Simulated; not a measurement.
# Converging the field response of a SrTe (001) film

Which settings does the induced dipole of a SrTe (001) film need, and which can be cut?

Main program and level: unnamed code; plane-wave DFT, PBE, built-in PAW, in the first sound run; inputs show where later runs differ.

Most raw output is cut from this account.

## (1) The starting structure

The cell holds 10 atoms: 5 Sr and 5 Te. Cell: a = 4.709 Å, b = 4.709 Å, c = 31.320 Å, α = 90.0°, β = 90.0°, γ = 90.0°. It derives from SrTe (rocksalt SrTe). Vacuum lies along c.

Structure file:

```cif
data_structure
_symmetry_space_group_name_H-M 'P 1'
_symmetry_Int_Tables_number 1
_cell_length_a 4.7093
_cell_length_b 4.7093
_cell_length_c 31.3200
_cell_angle_alpha 90.000
_cell_angle_beta 90.000
_cell_angle_gamma 90.000
_cell_volume 694.61
loop_
_atom_site_label
_atom_site_type_symbol
_atom_site_fract_x
_atom_site_fract_y
_atom_site_fract_z
_atom_site_occupancy
Sr1 Sr 0.50000 0.50000 0.28736 1
Te2 Te 0.00000 0.00000 0.28736 1
Sr3 Sr 0.00000 0.00000 0.39368 1
Te4 Te 0.50000 0.50000 0.39368 1
Sr5 Sr 0.50000 0.50000 0.50000 1
Te6 Te 0.00000 0.00000 0.50000 1
Sr7 Sr 0.00000 0.00000 0.60632 1
Te8 Te 0.50000 0.50000 0.60632 1
Sr9 Sr 0.50000 0.50000 0.71264 1
Te10 Te 0.00000 0.00000 0.71264 1
```

## (2) Single point, setting first choice

The first choice: the default cutoff of 420 eV, a 6×6×1 mesh, 18 Å of vacuum, 0.1 V/Å and a tight threshold. Each later run changes one input against this one; other functionals and files bring their own cutoffs.

File input.yaml:

```yaml
crystal:
  lattice:
    - [4.70933116, 0.0, 0.0]
    - [0.0, 4.70933116, 0.0]
    - [0.0, 0.0, 31.32]
  atoms:
    - { symbol: Sr, position: [0.5, 0.5, 0.2873563218] }
    - { symbol: Te, position: [0.0, 0.0, 0.2873563218] }
    - { symbol: Sr, position: [0.0, 0.0, 0.3936781609] }
    - { symbol: Te, position: [0.5, 0.5, 0.3936781609] }
    - { symbol: Sr, position: [0.5, 0.5, 0.5] }
    - { symbol: Te, position: [0.0, 0.0, 0.5] }
    - { symbol: Sr, position: [0.0, 0.0, 0.6063218391] }
    - { symbol: Te, position: [0.5, 0.5, 0.6063218391] }
    - { symbol: Sr, position: [0.5, 0.5, 0.7126436782] }
    - { symbol: Te, position: [0.0, 0.0, 0.7126436782] }
kpoints:
  mp_grid: { grid: [6, 6, 1] }
hamiltonian:
  xc: pbe
scf:
  occupations: { method: fixed }
  convergence: { dr2_threshold: 1.0e-10 }
efield:
  axis: 3
  dipole_correction: true
  ramp_position: 0.97
  ramp_width: 0.06
  amplitude: 0.1
output:
  write_potential: true
  write_density: true
  volumetric_format: npy
```

On the command line:

```bash
$ dft run input.yaml --threads 4 --pin off --max-ram 6144MiB --backend cpu --events-out ev --progress --plain --runs-dir out
```

Elapsed: 25 s, on 4 threads of Arm Neoverse V1, shared host; peak memory 1.5 GiB; 95 s of CPU time.

Numbers from this step:

| Quantity | Value |
| --- | --- |
| gap on the k-mesh | 1.784 eV |
| dipole along the normal | 0.1782 e·Å |
| equivalent conductor thickness p/(ε₀AE) | 14.54 Å |

Running mean over 3.33 Å of the planar mean, with the applied field; the ramp of the sawtooth is left out. Electron's electrostatic potential energy less the highest filled level against z:

```csv
z (Å),electron's electrostatic potential energy less the highest filled level (eV)
4,3.67
5,3.75
6,3.65
7,1.89
8,-1.59
9,-2.37
10,-2.28
11,-2.24
12,-2.22
13,-2.22
14,-2.22
15,-2.21
16,-2.19
17,-2.17
18,-2.15
19,-2.11
20,-2.09
21,-2.09
22,-2.15
23,-1.87
24,1.01
25,3.87
26,4.38
27,4.52
28,4.62
```

The dipole corresponds to a conductor 14.538 Å thick.

## (3) Run, box 31.3 Å

input.yaml: that of step 2 with these lines changed.

```diff
@@ -29,2 +29,4 @@
   amplitude: 0.1
+basis:
+  ecutwfc: "250 eV"
 output:
```

It took 11 s on 4 threads; peak memory 0.84 GiB; 44 s of CPU time.

The dipole corresponds to a conductor 14.538 Å thick, -0.00 % from the first choice, at 0.46 times its CPU time.

## (4) Run, box 31.3 Å (run 2)

input.yaml: that of step 3 with these lines changed.

```diff
@@ -30,3 +30,3 @@
 basis:
-  ecutwfc: "250 eV"
+  ecutwfc: "330 eV"
 output:
```

It took 17 s on 4 threads; peak memory 1.1 GiB.

The dipole corresponds to a conductor 14.538 Å thick, -0.00 % from the first choice, at 0.72 times its CPU time.

## (5) Single point, box 31.3 Å

input.yaml: that of step 4 with these lines changed.

```diff
@@ -30,3 +30,3 @@
 basis:
-  ecutwfc: "330 eV"
+  ecutwfc: "600 eV"
 output:
```

Run time: 44 s. Hardware: 4 threads; peak memory 2.4 GiB; 2.9 min of CPU time.

The dipole corresponds to a conductor 14.538 Å thick, -0.00 % from the first choice, at 1.8 times its CPU time.

## (6) Run, box 31.3 Å (run 3)

input.yaml: that of step 5 with these lines changed.

```diff
@@ -17,3 +17,3 @@
 kpoints:
-  mp_grid: { grid: [6, 6, 1] }
+  mp_grid: { grid: [1, 1, 1] }
 hamiltonian:
@@ -29,4 +29,2 @@
   amplitude: 0.1
-basis:
-  ecutwfc: "600 eV"
 output:
```

Elapsed: 2.1 s, on 4 threads; peak memory 0.53 GiB; 7.1 s of CPU time.

The dipole corresponds to a conductor 16.189 Å thick, +11.35 % from the first choice, at 0.075 times its CPU time.

## (7) Single point, box 31.3 Å (run 2)

input.yaml: that of step 6 with these lines changed.

```diff
@@ -17,3 +17,3 @@
 kpoints:
-  mp_grid: { grid: [1, 1, 1] }
+  mp_grid: { grid: [2, 2, 1] }
 hamiltonian:
```

Elapsed: 4.1 s, on 4 threads; peak memory 1 GiB; 16 s of CPU time.

The dipole corresponds to a conductor 14.771 Å thick, +1.60 % from the first choice, at 0.16 times its CPU time.

## (8) Single point, box 31.3 Å (run 3)

input.yaml: that of step 7 with these lines changed.

```diff
@@ -17,3 +17,3 @@
 kpoints:
-  mp_grid: { grid: [2, 2, 1] }
+  mp_grid: { grid: [3, 3, 1] }
 hamiltonian:
```

Elapsed: 7.7 s, on 4 threads; peak memory 0.97 GiB; 30 s of CPU time.

The dipole corresponds to a conductor 14.567 Å thick, +0.20 % from the first choice, at 0.31 times its CPU time.

## (9) Single point, box 31.3 Å (run 4)

input.yaml: that of step 8 with these lines changed.

```diff
@@ -17,3 +17,3 @@
 kpoints:
-  mp_grid: { grid: [3, 3, 1] }
+  mp_grid: { grid: [12, 12, 1] }
 hamiltonian:
```

Elapsed: 76 s, on 4 threads; peak memory 2.2 GiB; 4.9 min of CPU time.

The dipole corresponds to a conductor 14.538 Å thick, -0.00 % from the first choice, at 3.1 times its CPU time.

## (10) Run, box 23.3 Å

The cell differs from the one that the last finished run ended in (c 31.320 → 23.320 Å).

input.yaml, the sections that differ from step 9:

```yaml
crystal:
  lattice:
    - [4.70933116, 0.0, 0.0]
    - [0.0, 4.70933116, 0.0]
    - [0.0, 0.0, 23.32]
  atoms:
    - { symbol: Sr, position: [0.5, 0.5, 0.2144082333] }
    - { symbol: Te, position: [0.0, 0.0, 0.2144082333] }
    - { symbol: Sr, position: [0.0, 0.0, 0.3572041166] }
    - { symbol: Te, position: [0.5, 0.5, 0.3572041166] }
    - { symbol: Sr, position: [0.5, 0.5, 0.5] }
    - { symbol: Te, position: [0.0, 0.0, 0.5] }
    - { symbol: Sr, position: [0.0, 0.0, 0.6427958834] }
    - { symbol: Te, position: [0.5, 0.5, 0.6427958834] }
    - { symbol: Sr, position: [0.5, 0.5, 0.7855917667] }
    - { symbol: Te, position: [0.0, 0.0, 0.7855917667] }
kpoints:
  mp_grid: { grid: [6, 6, 1] }
# hamiltonian, scf, efield, output: as in step 9
```

Wall time 18 s (4 threads); peak memory 1.2 GiB; 70 s of CPU time.

The dipole corresponds to a conductor 14.481 Å thick, -0.39 % from the first choice, at 0.74 times its CPU time.

## (11) Single point, box 27.3 Å

The cell differs from the one that the last finished run ended in (c 23.320 → 27.320 Å).

input.yaml, the sections that differ from step 10:

```yaml
crystal:
  lattice:
    - [4.70933116, 0.0, 0.0]
    - [0.0, 4.70933116, 0.0]
    - [0.0, 0.0, 27.32]
  atoms:
    - { symbol: Sr, position: [0.5, 0.5, 0.2562225476] }
    - { symbol: Te, position: [0.0, 0.0, 0.2562225476] }
    - { symbol: Sr, position: [0.0, 0.0, 0.3781112738] }
    - { symbol: Te, position: [0.5, 0.5, 0.3781112738] }
    - { symbol: Sr, position: [0.5, 0.5, 0.5] }
    - { symbol: Te, position: [0.0, 0.0, 0.5] }
    - { symbol: Sr, position: [0.0, 0.0, 0.6218887262] }
    - { symbol: Te, position: [0.5, 0.5, 0.6218887262] }
    - { symbol: Sr, position: [0.5, 0.5, 0.7437774524] }
    - { symbol: Te, position: [0.0, 0.0, 0.7437774524] }
# kpoints, hamiltonian, scf, efield, output: as in step 10
```

Elapsed: 20 s, on 4 threads; peak memory 1.4 GiB.

The dipole corresponds to a conductor 14.536 Å thick, -0.02 % from the first choice, at 0.84 times its CPU time.

## (12) Single point, box 39.3 Å

The cell differs from the one that the last finished run ended in (c 27.320 → 39.320 Å).

input.yaml, the sections that differ from step 11:

```yaml
crystal:
  lattice:
    - [4.70933116, 0.0, 0.0]
    - [0.0, 4.70933116, 0.0]
    - [0.0, 0.0, 39.32]
  atoms:
    - { symbol: Sr, position: [0.5, 0.5, 0.3306205493] }
    - { symbol: Te, position: [0.0, 0.0, 0.3306205493] }
    - { symbol: Sr, position: [0.0, 0.0, 0.4153102747] }
    - { symbol: Te, position: [0.5, 0.5, 0.4153102747] }
    - { symbol: Sr, position: [0.5, 0.5, 0.5] }
    - { symbol: Te, position: [0.0, 0.0, 0.5] }
    - { symbol: Sr, position: [0.0, 0.0, 0.5846897253] }
    - { symbol: Te, position: [0.5, 0.5, 0.5846897253] }
    - { symbol: Sr, position: [0.5, 0.5, 0.6693794507] }
    - { symbol: Te, position: [0.0, 0.0, 0.6693794507] }
# kpoints, hamiltonian, scf, efield, output: as in step 11
```

Elapsed: 31 s, on 4 threads; peak memory 1.8 GiB.

The dipole corresponds to a conductor 14.538 Å thick, -0.00 % from the first choice, at 1.3 times its CPU time.

## (13) Single point, box 31.3 Å (run 5)

input.yaml, the sections that differ from step 12:

```yaml
crystal:
  lattice:
    - [4.70933116, 0.0, 0.0]
    - [0.0, 4.70933116, 0.0]
    - [0.0, 0.0, 31.32]
  atoms:
    - { symbol: Sr, position: [0.5, 0.5, 0.2873563218] }
    - { symbol: Te, position: [0.0, 0.0, 0.2873563218] }
    - { symbol: Sr, position: [0.0, 0.0, 0.3936781609] }
    - { symbol: Te, position: [0.5, 0.5, 0.3936781609] }
    - { symbol: Sr, position: [0.5, 0.5, 0.5] }
    - { symbol: Te, position: [0.0, 0.0, 0.5] }
    - { symbol: Sr, position: [0.0, 0.0, 0.6063218391] }
    - { symbol: Te, position: [0.5, 0.5, 0.6063218391] }
    - { symbol: Sr, position: [0.5, 0.5, 0.7126436782] }
    - { symbol: Te, position: [0.0, 0.0, 0.7126436782] }
efield:
  axis: 3
  dipole_correction: true
  ramp_position: 0.97
  ramp_width: 0.06
  amplitude: 0.005
# kpoints, hamiltonian, scf, output: as in step 12
```

Run time: 23 s. Hardware: 4 threads; peak memory 1.5 GiB; 91 s of CPU time.

The dipole corresponds to a conductor 14.536 Å thick, -0.02 % from the first choice, at 0.96 times its CPU time.

## (14) Single point, box 31.3 Å (run 6)

input.yaml: that of step 13 with these lines changed.

```diff
@@ -28,3 +28,3 @@
   ramp_width: 0.06
-  amplitude: 0.005
+  amplitude: 0.03
 output:
```

Wall time 23 s (4 threads); peak memory 1.5 GiB.

The dipole corresponds to a conductor 14.537 Å thick, -0.01 % from the first choice, at 0.96 times its CPU time.

## (15) Run, box 31.3 Å (run 4)

input.yaml: that of step 14 with these lines changed.

```diff
@@ -28,3 +28,3 @@
   ramp_width: 0.06
-  amplitude: 0.03
+  amplitude: 0.3
 output:
```

The job ended after 24 s (4 threads; peak memory 1.5 GiB).

The dipole corresponds to a conductor 14.554 Å thick, +0.11 % from the first choice, at 1.0 times its CPU time.

## (16) Run, box 31.3 Å (run 5)

input.yaml: that of step 15 with these lines changed.

```diff
@@ -22,3 +22,3 @@
   occupations: { method: fixed }
-  convergence: { dr2_threshold: 1.0e-10 }
+  convergence: { dr2_threshold: 0.0001 }
 efield:
@@ -28,3 +28,3 @@
   ramp_width: 0.06
-  amplitude: 0.3
+  amplitude: 0.1
 output:
```

Run time: 22 s. Hardware: 4 threads; peak memory 1.5 GiB.

The dipole corresponds to a conductor 14.526 Å thick, -0.08 % from the first choice, at 0.91 times its CPU time.

## (17) Single point, box 31.3 Å (run 7)

input.yaml: that of step 16 with these lines changed.

```diff
@@ -22,3 +22,3 @@
   occupations: { method: fixed }
-  convergence: { dr2_threshold: 0.0001 }
+  convergence: { dr2_threshold: 1.0e-06 }
 efield:
```

Elapsed: 22 s, on 4 threads; peak memory 1.5 GiB.

The dipole corresponds to a conductor 14.555 Å thick, +0.11 % from the first choice, at 0.92 times its CPU time.

## (18) Single point, box 31.3 Å (run 8)

input.yaml: that of step 17 with these lines changed.

```diff
@@ -22,3 +22,3 @@
   occupations: { method: fixed }
-  convergence: { dr2_threshold: 1.0e-06 }
+  convergence: { dr2_threshold: 1.0e-08 }
 efield:
```

Elapsed: 23 s, on 4 threads; peak memory 1.5 GiB.

The dipole corresponds to a conductor 14.538 Å thick, -0.00 % from the first choice, at 0.94 times its CPU time.

## (19) Single point, box 31.3 Å (run 9)

This step: plane-wave DFT, LDA, built-in PAW.

input.yaml: that of step 18 with these lines changed.

```diff
@@ -19,6 +19,6 @@
 hamiltonian:
-  xc: pbe
+  xc: lda
 scf:
   occupations: { method: fixed }
-  convergence: { dr2_threshold: 1.0e-08 }
+  convergence: { dr2_threshold: 1.0e-10 }
 efield:
```

It took 24 s on 4 threads; peak memory 1.5 GiB.

The dipole corresponds to a conductor 14.579 Å thick, +0.28 % from the first choice, at 0.97 times its CPU time.

## (20) Run, box 31.3 Å (run 6)

This step: plane-wave DFT, r2SCAN, built-in PAW.

input.yaml: that of step 19 with these lines changed.

```diff
@@ -19,3 +19,3 @@
 hamiltonian:
-  xc: lda
+  xc: r2scan
 scf:
```

The job ended after 50 s (4 threads; peak memory 2.7 GiB).

The dipole corresponds to a conductor 14.217 Å thick, -2.21 % from the first choice, at 2.1 times its CPU time.

## (21) Single point, box 31.3 Å (run 10)

This step: plane-wave DFT, PBE, norm-conserving.

input.yaml: that of step 20 with these lines changed.

```diff
@@ -19,3 +19,4 @@
 hamiltonian:
-  xc: r2scan
+  xc: pbe
+  pseudopotentials: { kind: nc }
 scf:
```

The job ended after 2.2 min (4 threads; peak memory 4.5 GiB; 8.8 min of CPU time).

The dipole corresponds to a conductor 14.540 Å thick, +0.01 % from the first choice, at 5.5 times its CPU time.

## (22) Run, box 31.3 Å (run 7)

This step: plane-wave DFT, PBE, JTH PAW.

input.yaml: that of step 21 with these lines changed.

```diff
@@ -20,3 +20,3 @@
   xc: pbe
-  pseudopotentials: { kind: nc }
+  pseudopotentials: { kind: paw, source: jth }
 scf:
```

The job ended after 31 s (4 threads; peak memory 2.1 GiB).

The dipole corresponds to a conductor 14.552 Å thick, +0.09 % from the first choice, at 1.3 times its CPU time.

## (23) The series together

Times are for 4 threads of Arm Neoverse V1, shared host. The runs compared:

```csv
no.,setting,equivalent conductor thickness p/(ε₀AE) (Å),time,memory (GiB)
1,first choice,14.54,25 s,1.5
2,cutoff 250 eV,14.54,11 s,0.84
3,cutoff 330 eV,14.54,17 s,1.1
4,cutoff 600 eV,14.54,44 s,2.4
5,mesh 1x1,16.19,2.1 s,0.53
6,mesh 2x2,14.77,4.1 s,1.0
7,mesh 3x3,14.57,7.7 s,0.97
8,mesh 12x12,14.54,76 s,2.2
9,vacuum 10 Å,14.48,18 s,1.2
10,vacuum 14 Å,14.54,20 s,1.4
11,vacuum 26 Å,14.54,31 s,1.8
12,field 0.005 V/Å,14.54,23 s,1.5
13,field 0.03 V/Å,14.54,23 s,1.5
14,field 0.3 V/Å,14.55,24 s,1.5
15,SCF threshold 1e-04 eV,14.53,22 s,1.5
16,SCF threshold 1e-06 eV,14.55,22 s,1.5
17,SCF threshold 1e-08 eV,14.54,23 s,1.5
18,"LDA, built-in PAW (420 eV)",14.58,24 s,1.5
19,"r2SCAN, built-in PAW (500 eV)",14.22,50 s,2.7
20,"PBE, norm-conserving (1120 eV)",14.54,2.2 min,4.5
21,"PBE, JTH PAW (690 eV)",14.55,31 s,2.1
```

## (24) Outcome

* equivalent conductor thickness, first choice: 14.54 Å
* equivalent conductor thickness, cutoff 600 eV: 14.54 Å
* equivalent conductor thickness, mesh 1x1: 16.19 Å
* equivalent conductor thickness, mesh 2x2: 14.77 Å
* equivalent conductor thickness, vacuum 26 Å: 14.54 Å
* equivalent conductor thickness, LDA, built-in PAW (420 eV): 14.58 Å
* equivalent conductor thickness, r2SCAN, built-in PAW (500 eV): 14.22 Å

**Reading.** The first choice gives 14.54 Å. Numerical settings off by more than 1 % against it: mesh 1x1 (+11.4 %) and mesh 2x2 (+1.6 %). The cheapest single change that stays within 0.5 % is mesh 3x3, at 31 % of the CPU time. Functionals and files move it by +0.3 % (LDA, built-in PAW (420 eV)), -2.2 % (r2SCAN, built-in PAW (500 eV)), under 0.1 % (PBE, norm-conserving (1120 eV)) and +0.1 % (PBE, JTH PAW (690 eV)). The film is symmetric and its atoms are held, so the dipole is the electronic response to the field alone. Times of a few seconds on a shared host rank the settings only roughly. In 1 run of the series (vacuum 10 Å) the program warns that electrons reach the sawtooth's ramp, which makes dipole and work function less sure.

[Logs are printed without paths, hosts, clocks, repeated set-up lines and the standing remarks that a program may print on its own settings, such as how far it seeks lower states.]

[Hosts, paths, dates, database ids (printed as entryN), source tags and the programs' standing remarks are cut or masked in the printed files.]

[Maps of the electrostatic potential energy from the program leave out the sawtooth potential of an applied field or a dipole correction, so their vacuum need not be flat; planar profiles and work functions include it.]
